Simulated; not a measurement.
**What other settings do to the phonons of SnTeSe monolayer, Janus**

Which inputs matter for the phonons of SnTeSe monolayer, Janus, and which break the run?

Calculated with an electronic-structure code; DFT PBEsol, scalar-relativistic, plane waves, PAW.

## (1) Set-up

The cell holds 3 atoms: 1 Sn, 1 Se and 1 Te. Its edges and angles: a = 3.911 Å, b = 3.911 Å, c = 30.000 Å, α = 90.0°, β = 90.0°, γ = 120.0°. Vacuum lies along c.

## (2) Linear response at the zone centre

The cell comes from relaxations at this level that are not shown. The zone centre comes first: it holds the modes that light can see, as far as symmetry allows. No field response is asked, since the mesh shows no gap.

The input, input.yaml:

```yaml
crystal:
  lattice:
    - [3.9113418796, 0.0, 0.0]
    - [-1.9556709398, 3.3873214307, 0.0]
    - [0.0, 0.0, 30.0]
  atoms:
    - { symbol: Sn, position: [0.0, 0.0, 0.3354427752] }
    - { symbol: Se, position: [0.3333333333, 0.6666666667, 0.3871623258] }
    - { symbol: Te, position: [0.6666666667, 0.3333333333, 0.2740615655] }
  periodic: [true, true, false]
kpoints:
  mp_grid: { grid: [12, 12, 1] }
hamiltonian:
  xc: pbesol
scf:
  occupations: { method: methfessel_paxton, width: 0.15 }
output:
  eigenvalues: true
phonons:
  method: dfpt
```

On the command line:

```bash
$ dft run input.yaml --threads 8 --pin off --max-ram 14336MiB --backend cpu --events-out ev --progress --plain --runs-dir out
```

Numbers of over 12 decimals in the logs are rounded to 6 here.

What it wrote:

```text
Engine: dft, x86_64-unknown-linux-gnu
Pseudopotentials: kind: paw
Pseudopotential: Sn, paw, valence charge 14, recommended cutoff 420 eV (normal), Sn.paw
Pseudopotential: Se, paw, valence charge 16, recommended cutoff 420 eV (normal), Se.paw
Pseudopotential: Te, paw, valence charge 16, recommended cutoff 420 eV (normal), Te.paw
Functional definition: PBEsol
  exchange = pbesol_x
  correlation = pbesol_c
Crystal: 3 atoms, lattice volume = 397.469 Å³
Basis set: ecut = 420 eV, 7853 PW (Γ), exchange–correlation on 54×54×432 points (8 copies of the dense FFT grid, shifted against one another)
Bands: 28, of which v1, the nominal top of the filled ones, is band 23 counted from 1 (22 counted from 0)
Symmetry: 6 space group operations
k-points: 43 of 144 (irreducible under 2 space group operations, time reversal used)
Non-local potential: Sn, projectors of the file, l = 0: 2, l = 1: 2, l = 2: 2, l = 3: 2
Non-local potential: Se, projectors of the file, l = 0: 2, l = 1: 2, l = 2: 3, l = 3: 1
Non-local potential: Te, projectors of the file, l = 0: 2, l = 1: 2, l = 2: 2, l = 3: 2
PAW form: soft (Blöchl's): semilocal exchange-correlation on the pseudo side does not see the compensation charge
PAW frozen core: Sn, regenerated for the run's functional, and the local potential with it (the file was generated under x = pbe(κ = 0.804, μ = 0.219515), c = pbe(β = 0.066725))
PAW frozen core: Se, regenerated for the run's functional, and the local potential with it (the file was generated under x = pbe(κ = 0.804, μ = 0.219515), c = pbe(β = 0.066725))
PAW frozen core: Te, regenerated for the run's functional, and the local potential with it (the file was generated under x = pbe(κ = 0.804, μ = 0.219515), c = pbe(β = 0.066725))
PAW one-centre angular grid: Sn, 590 points (default); XC on 64 Gauss nodes
PAW one-centre angular grid: Se, 590 points (default); XC on 64 Gauss nodes
PAW one-centre angular grid: Te, 590 points (default); XC on 64 Gauss nodes
Initial density: superposition of atomic densities (neutral atoms: chi_scale 0, normalization atom), corrected by the library's trained network
Initial wavefunctions: pseudopotential atomic-orbital guess
Functional: x = pbesol(κ = 0.804, μ = 0.123457), c = pbesol(β = 0.046)
SCF iter   1: F=—  HF=-18275.958365 eV  |F-HF|=—  |Δ(HF+E_count)|=         —  Δρ=1.99e-3  dr2=1.30e-1  ethr=1.77e-3  ⟨swp⟩=14.6  Hψ=8542  notcnv=0
preconditioner: auto → LDOS  [metal: Δε(μ)=0.062 eV  Ē_g=8.982 eV  σ=0.150 eV  W_gap=0.34  n_scr=48 (ndim 8)  ℏωp=7.5 eV  f_vac=0.757  D(μ)=1.16/eV (n_scr^D=6)  β→1.0]
SCF iter   2: F=—  HF=-18275.950458 eV  |F-HF|=—  |Δ(HF+E_count)|=   7.91e-3  S|Δr|=    0.00e0  Δρ=1.04e-3  dr2=3.25e-2  ethr=2.83e-4  ⟨swp⟩=2.1  Hψ=1915  notcnv=0  defer=22
SCF iter   3: F=—  HF=-18275.946873 eV  |F-HF|=—  |Δ(HF+E_count)|=   3.58e-3  S|Δr|=    0.00e0  Δρ=3.37e-4  dr2=1.98e-3  ethr=7.07e-5  ⟨swp⟩=2.7  Hψ=1939  notcnv=0  defer=22
SCF iter   4: F=—  HF=-18275.946636 eV  |F-HF|=—  |Δ(HF+E_count)|=   2.38e-4  S|Δr|=    0.00e0  Δρ=5.72e-5  dr2=2.09e-5  ethr=4.31e-6  ⟨swp⟩=2.7  Hψ=1796  notcnv=0  defer=22
SCF iter   5: F=—  HF=-18275.946638 eV  |F-HF|=—  |Δ(HF+E_count)|=   2.28e-6  S|Δr|=    0.00e0  Δρ=2.78e-5  dr2=7.09e-6  ethr=4.55e-8  ⟨swp⟩=3.2  Hψ=2530  notcnv=0  defer=22
SCF iter   6: F=—  HF=-18275.946637 eV  |F-HF|=—  |Δ(HF+E_count)|=   1.22e-6  S|Δr|=    0.00e0  Δρ=8.12e-6  dr2=4.53e-7  ethr=1.54e-8  ⟨swp⟩=2.9  Hψ=2313  notcnv=0  defer=22
SCF iter   7: F=—  HF=-18275.946682 eV  |F-HF|=—  |Δ(HF+E_count)|=   4.50e-5  S|Δr|=    0.00e0  Δρ=2.59e-6  dr2=3.74e-8  ethr=9.86e-10  ⟨swp⟩=3.5  Hψ=2479  notcnv=0  defer=22
SCF iter   8: F=—  HF=-18275.946682 eV  |F-HF|=—  |Δ(HF+E_count)|=   5.87e-8  S|Δr|=    0.00e0  Δρ=7.43e-7  dr2=3.11e-9  ethr=8.13e-11  ⟨swp⟩=2.8  Hψ=2371  notcnv=0  defer=22
SCF iter   9: F=—  HF=-18275.946682 eV  |F-HF|=—  |Δ(HF+E_count)|=   1.14e-8  S|Δr|=    0.00e0  Δρ=1.98e-7  dr2=1.43e-10  ethr=6.77e-12  ⟨swp⟩=2.9  Hψ=2366  notcnv=0  defer=22
SCF iter  10: F=—  HF=-18275.946682 eV  |F-HF|=—  |Δ(HF+E_count)|=   3.82e-9  S|Δr|=    0.00e0  Δρ=5.07e-8  dr2=1.78e-11  ethr=1.00e-12  ⟨swp⟩=3.1  Hψ=2104  notcnv=0  defer=22
SCF iter  11: F=-18275.946682 eV  HF=-18275.946682 eV  |F-HF|=9.09e-11  |Δ(HF+E_count)|=  5.64e-10  S|Δr|=    0.00e0  Δρ=1.82e-8  dr2=1.10e-12  ethr=1.00e-12  ⟨swp⟩=16.2  Hψ=7664  notcnv=0
SCF 1 converged in 11 iterations: F = -18275.946682 eV  dr2 = 1.10e-12
  greatest PAW one-centre occupation: 1.000 electrons in one spin orbital (limit 2), on the Se atom at site 1 (counted from 0), in its partial waves of l = 2
DFPT response loops at Γ: preconditioner auto → none (partly filled bands, converged f_vac=0.758); β = 0.50; Broyden in place of MSR1
SCF converged after 11 iterations
Stability not checked: this state was not tested for a lower state beside it, because cold or Methfessel-Paxton smearing, or corrected tetrahedra, fill the levels in a way that the test cannot read (fill_not_monotonic; see scf.lower_state_search)
Free energy (F): -18275.946682 eV
Harris-Foulkes:  -18275.946682 eV  (|F-HF|=9.09e-11)
Internal energy: -18275.947939 eV  (E = F + TS)
E sigma→0 (E₀):  -18275.946996 eV
Entropy (-TS):   0.001257 eV (0.419 meV/atom)
Fermi energy:    -5.138985 eV
--- Per-component energies (eV) ---
  E_band       = -1375.912482
  E_kinetic    = 486.831430
  E_local      = -88044.662779  (includes V_loc(G=0)·N_el)
  E_nonlocal   = -929.774860
  E_hartree    = 43966.077556
  E_xc         = -604.536759
  E_vxc        = -297.565294  (∫ρ·V_xc dr)
  E_paw        = -10521.315224  (= ΣΔE_a)
  E_vpaw       = -522.895306  (= ΣTr[D̂ρ^β])
  E_aug_tail   = -0.000795  (compensation charges beyond the density's cutoff)
  E_ewald      = 37369.765387
  E_core_change = 1.668105  (= ΣΔE_core)
  E_smearing   = 0.001257  (= −TS)
  E_closure    = 0.000000  (closes the sum)
  Σ components = -18275.946682   (vs F -18275.946682, Δ=0.00e0)
--- Band table (eV; the first three rows and the last of 43) ---
  k-point 0: bands = [... 19 lower, -6.3647, -6.3647, -5.0061, -5.0061, -4.4029, -2.3608, -1.5205, -1.5205, ... 1 higher]
  k-point 1: bands = [... 19 lower, -6.9031, -6.5074, -5.5993, -5.0601, -3.9837, -2.0610 (-2.0609°), -1.5347 (-1.5347°), -1.3574, ... 1 higher]
  k-point 2: bands = [... 19 lower, -6.9563, -6.8455, -6.5270, -5.2116, -3.7381, -2.1442, -0.9897 (-0.9897°), -0.8508, ... 1 higher]
  k-point 42: bands = [... 19 lower, -8.9855, -8.1446, -7.0182, -6.2212, -4.1968, -1.5798, -0.6721, -0.0798, ... 1 higher]
  ° read free of the cell's end (the report's vacuum.weakly_bound_levels)
--- Phonons (Γ-DFPT): 6 representative perturbations + reference, on 43 of 144 k-points (Σ response iterations 23) ---
  k mesh reduced under 2 symmetry operations, with k and −k counted as one. Each operation leaves every solved perturbation unchanged. A smaller set is not used because it would not reduce the number of displacements times k-points to solve
  ASR residual: 4.741e-5 → 0.000e0 eV/Å²; symmetrization residual: 3.630e-5 eV/Å²
  ASR residual per site (eV/Å²): 4.74e-5 3.89e-5 3.08e-5
  Γ frequencies (cm⁻¹): 0.00 0.00 0.00 82.68 82.68 126.61 126.61 140.71 218.77
  non-analytic LO–TO correction: not included (Born effective charges unavailable; polar crystals: no LO–TO splitting at Γ)
```

The job ended after 18 s (8 threads of AMD EPYC 9R45 (Zen 5), shared host; peak memory 2.3 GiB).

The column dr2 measures how far the density is from self-consistency, as an energy; F and HF (Harris–Foulkes) agree once it is small.

This step gave:

```yaml
gap_on_the_k_mesh: 0 eV
sum_rule_residual_before_enforcement: 4.74e-5 eV/Å²
point_group: 3m
area_per_atom: 4.416 Å²
highest_optical_mode_at_the_zone_centre_no_lo_to_term: 218.8 cm⁻¹
lowest_optical_zone_centre_mode: 82.68 cm⁻¹
```

Patterns of degenerate modes are one choice out of their space. The modes at Γ (shares of kinetic energy by element, %):

```csv
mode,frequency (cm⁻¹),symmetry,Sn %,Se %,Te %
1,0.0,acoustic,36,24,39
2,0.0,acoustic,36,24,39
3,0.0,acoustic,37,24,39
4,82.7,E,12,30,58
5,82.7,E,12,30,58
6,126.6,E,52,46,3
7,126.6,E,52,46,3
8,140.7,A1,12,30,58
9,218.8,A1,52,45,3
```

Displacements in mode 5 (82.7 cm⁻¹), the largest set to 1:
```
Sn1 -0.47  0.00  0.00
Se2 -0.91  0.00  0.00
Te3  1.00  0.00  0.00
```

Displacements in mode 7 (126.6 cm⁻¹), the largest set to 1:
```
Sn1  0.87 -0.09  0.00
Se2 -1.00  0.10  0.00
Te3 -0.19  0.02  0.00
```

Before it was imposed, the acoustic sum rule was missed by 4.7e-5 eV/Å². Small misses are needed for a sound result but don't prove that mesh and cutoff are converged. The lowest optical mode is real, 82.7 cm⁻¹.

## (3) The dispersion

Stability and thermal properties need the whole zone. Linear response on a 3×3×1 q mesh gives force constants as far as a supercell of that size would.

input.yaml: that of step 2 with these lines changed.

```diff
@@ -20 +20,10 @@
   method: dfpt
+  qmesh: [3, 3, 1]
+  temperatures: { t_max: 1000, t_step: 50 }
+  qpath:
+    path:
+      - [0.0, 0.0, 0.0]
+      - [0.5, 0.0, 0.0]
+      - [0.33333333, 0.33333333, 0.0]
+      - [0.0, 0.0, 0.0]
+    npoints: 10
```

What it wrote:

```text
[...]
Crystal: 3 atoms, lattice volume = 397.469 Å³
Basis set: ecut = 420 eV, 7853 PW (Γ), exchange–correlation on 54×54×432 points (8 copies of the dense FFT grid, shifted against one another)
Bands: 28, of which v1, the nominal top of the filled ones, is band 23 counted from 1 (22 counted from 0)
Symmetry: 6 space group operations
k-points: 19 of 144 (time reversal used)
[...]
SCF iter   1: F=—  HF=-18275.958459 eV  |F-HF|=—  |Δ(HF+E_count)|=         —  Δρ=1.99e-3  dr2=1.26e-1  ethr=1.77e-3  ⟨swp⟩=14.9  Hψ=3766  notcnv=0
[...]
SCF iter  11: F=-18275.946682 eV  HF=-18275.946682 eV  |F-HF|=1.46e-11  |Δ(HF+E_count)|=  7.64e-10  S|Δr|=    0.00e0  Δρ=1.45e-8  dr2=9.46e-13  ethr=1.00e-12  ⟨swp⟩=8.4  Hψ=2697  notcnv=0
SCF 1 converged in 11 iterations: F = -18275.946682 eV  dr2 = 9.46e-13
[...]
phonons: the bands overlap, so this run is a metal and interpolates without the dipole-dipole term. If the crystal is really an insulator or semiconductor, its LO-TO splitting is missing
NSCF: frozen V_eff on 19 k-points
WARN: eigensolver did not converge in 10 slots of this pass, the one above among them; of largest residual over every band (k=16): 1 band(s) unlocked (lowest unlocked band 27, counted from 0; max residual 8.01e-3 eV among the unlocked bands, 8.01e-3 eV over every band); of lowest unlocked band (k=0): band 27
[...]
DFPT response loops at q = (0, 0, 0) (fractional): preconditioner auto → none (partly filled bands, converged f_vac=0.758); β = 0.50; Broyden in place of MSR1
[...]
SCF converged after 11 iterations
[...]
Free energy (F): -18275.946682 eV
[...]
Internal energy: -18275.947939 eV  (E = F + TS)
E sigma→0 (E₀):  -18275.946996 eV
Entropy (-TS):   0.001257 eV (0.419 meV/atom)
Fermi energy:    -5.138985 eV
[...]
--- Band table (eV; the first three rows and the last of 19) ---
  k-point 0: bands = [... 19 lower, -6.3647, -6.3647, -5.0061, -5.0061, -4.4029, -2.3608, -1.5205, -1.5205, ... 1 higher]
  k-point 1: bands = [... 19 lower, -6.9031, -6.5074, -5.5993, -5.0601, -3.9837, -2.0610 (-2.0609°), -1.5347 (-1.5347°), -1.3574, ... 1 higher]
  k-point 2: bands = [... 19 lower, -6.9563, -6.8455, -6.5270, -5.2116, -3.7381, -2.1442, -0.9897 (-0.9897°), -0.8508, ... 1 higher]
  k-point 18: bands = [... 19 lower, -9.1977, -9.0176, -6.7693, -6.4587, -4.4396, -1.3164, -0.7866, 0.0537, ... 1 higher]
  ° read free of the cell's end (the report's vacuum.weakly_bound_levels)
--- Phonons (Γ-DFPT): 6 representative perturbations + reference (Σ response iterations 22) ---
  ASR residual: 3.155e-5 → 0.000e0 eV/Å²; symmetrization residual: 1.757e-5 eV/Å²
  ASR residual per site (eV/Å²): 3.15e-5 2.31e-5 1.48e-5
  Γ frequencies (cm⁻¹): 0.00 0.00 0.00 82.68 82.68 126.61 126.61 140.71 218.77
--- Phonons (arbitrary-q DFPT): 3 irreducible q on the 3×3×1 mesh ---
  q = [0.0000, 0.0000, 0.0000] (star 1, of the zone-centre solve; hermiticity 2.97e-6, symmetrization 2.79e-11): 0.00 0.00 0.00 82.68 82.68 126.61 126.61 140.71 218.77
  q = [0.0000, 0.3333, 0.0000] (star 6, 9 solved perturbations on 78 of 144 k-point pairs; hermiticity 6.45e-6, symmetrization 3.95e-10): 31.20 42.63 85.54 86.23 118.48 127.99 130.73 150.82 188.94
  q = [0.3333, 0.3333, 0.0000] (star 2, 6 solved perturbations in 327 linear systems a pass and spin channel, the states on 78 of 144 k-point pairs; hermiticity 5.41e-6, symmetrization 1.82e-6): 37.20 85.06 90.77 113.10 114.18 119.07 135.38 159.37 175.98
  sum rule: each row above includes the acoustic sum rule's correction from the zone centre's row sums; it moved no ω² by more than (0.28 cm⁻¹)²
  mesh force constants: q→R imaginary residual 1.41e-16; ASR residual 3.155e-5 → 0.000e0 eV/Å²; symmetrization residual 7.994e-15 eV/Å²
  interpolated dispersion: 31 rows × 9 modes
  density of states and harmonic sums: on the 18×18×1 q-mesh, interpolated from the force constants of a 3×3×1 supercell (no non-analytic term)
  largest difference from the sums on the solved wave vectors: F 3.34e-2 eV, S 4.22e-5 and C_V 8.78e-6 eV/K
  zero-point energy: 0.059514 eV/cell   skipped modes (ω ≤ 0): 12, of them read as no rigid motion or as one in doubt: 9 (2.222e-1 modes/cell left out, lowest -20.90 cm⁻¹)   left out of the sums: 2.57e-2 of the cell's modes: C_V's classical limit lies that fraction below 3 k_B per atom; for a crystal, a wire or a layer, F and S can be off by more, and a phonons.interpolated_qmesh denser along its periods is the remedy for the sampling
```

The job ended after 69 s (8 threads; peak memory 2.9 GiB; 8.4 min of CPU time).

This step gave:

```yaml
sum_rule_residual_before_enforcement: 3.15e-5 eV/Å²
lowest_frequency_on_the_path: -20.88 cm⁻¹
highest_frequency_on_the_path_or_at_a_solved_wavevector: 218.8 cm⁻¹
lowest_mode_on_the_q_mesh_acoustic_modes_at_gamma_apart: 31.2 cm⁻¹
```

Frequencies (cm⁻¹) solved at each irreducible wavevector; negative means imaginary. Frequencies by wavevector, by row:

```csv
q in reciprocal lattice units,star,mode 1,mode 2,mode 3,mode 4,mode 5,mode 6,mode 7,mode 8,mode 9
0 0 0,1,0,0,0,82.7,82.7,126.6,126.6,140.7,218.8
0 0.3333 0,6,31.2,42.6,85.5,86.2,118.5,128,130.7,150.8,188.9
0.3333 0.3333 0,2,37.2,85.1,90.8,113.1,114.2,119.1,135.4,159.4,176
```

Symmetry leaves 3 wavevectors to solve. The lowest mode among them, the acoustic zeros apart, lies at q = (0, 0.333, 0) and is real, 31.2 cm⁻¹. Between them the interpolated path dips to 21i cm⁻¹.

## (4) Test: a key typed from memory

The change under test: a key typed from memory. Against the base run the input also has no q mesh and a cap on SCF iterations.

input.yaml, the sections that differ from step 3:

```yaml
scf:
  occupations: { method: methfessel_paxton, width: 0.15 }
  max_iter: 100
phonons:
  method: dfpt
  dielectrics: [2, 2, 2]
# crystal, kpoints, hamiltonian, output: as in step 3
```

What it wrote:

```text
Error: YAML parse error: error: line 22 column 3: unknown field `dielectrics`, expected one of method, supercell, amplitude, qpath, qmesh, interpolated_qmesh, qpoints, eigenvectors, temperatures, dr2_threshold, exx_dynamical_matrix_threshold, symmetry_images, mixed_precision, dielectric, raman, dynamical_quadrupoles, non_analytic_term, field_mesh, carrier_screening, isolated, response_accuracy, lo_to_directions, rigi [...]
  --> <input>:22:3
   |
20 | phonons:
21 |   method: dfpt
22 |   dielectrics: [2, 2, 2]
   |   ^ unknown field `dielectrics`, expected one of method, supercell, amplitude, qpath, qmesh, interpolated_qmesh, qpoints, eigenvectors, temperatures, dr2_threshold, exx_dynamical_matrix_threshold, symmetry_images, mixed_precision, dielectric, raman, dynamical_quadrupoles, non_analytic_term, field_mesh, carrier_screening, isolated, response_accuracy, lo_to_directions, rigid_motions, displaced_sites, displacement_patterns, masses, electron_phonon_deformation_potentials, third_order, lattice_thermal_conductivity, electrical_resistivity, superconductivity, electron_phonon_force_constants, electron_occupations, carrier_mobility, self_consistent, thermal_expansion, commensurate_couplings
```

It took 0.02 s on 8 threads; peak memory 0.03 GiB.

The program refused the input before any cycle.

The program's message: “Error: YAML parse error: error: line 22 column 3: unknown field `dielectrics`, expected one of method, supercell, amplitude, qpath, qmesh, interpolated_qmesh, qpoints, eigenvectors, temperatures, dr2_ …”

A key was misspelt on purpose.

[end of part 1 of 2]

[Logs are printed without paths, hosts, clocks, repeated set-up lines and the standing remarks that a program may print on its own settings, such as how far it seeks lower states.]

[Hosts, paths, dates, database ids (printed as entryN), source tags and the programs' standing remarks are cut or masked in the printed files.]
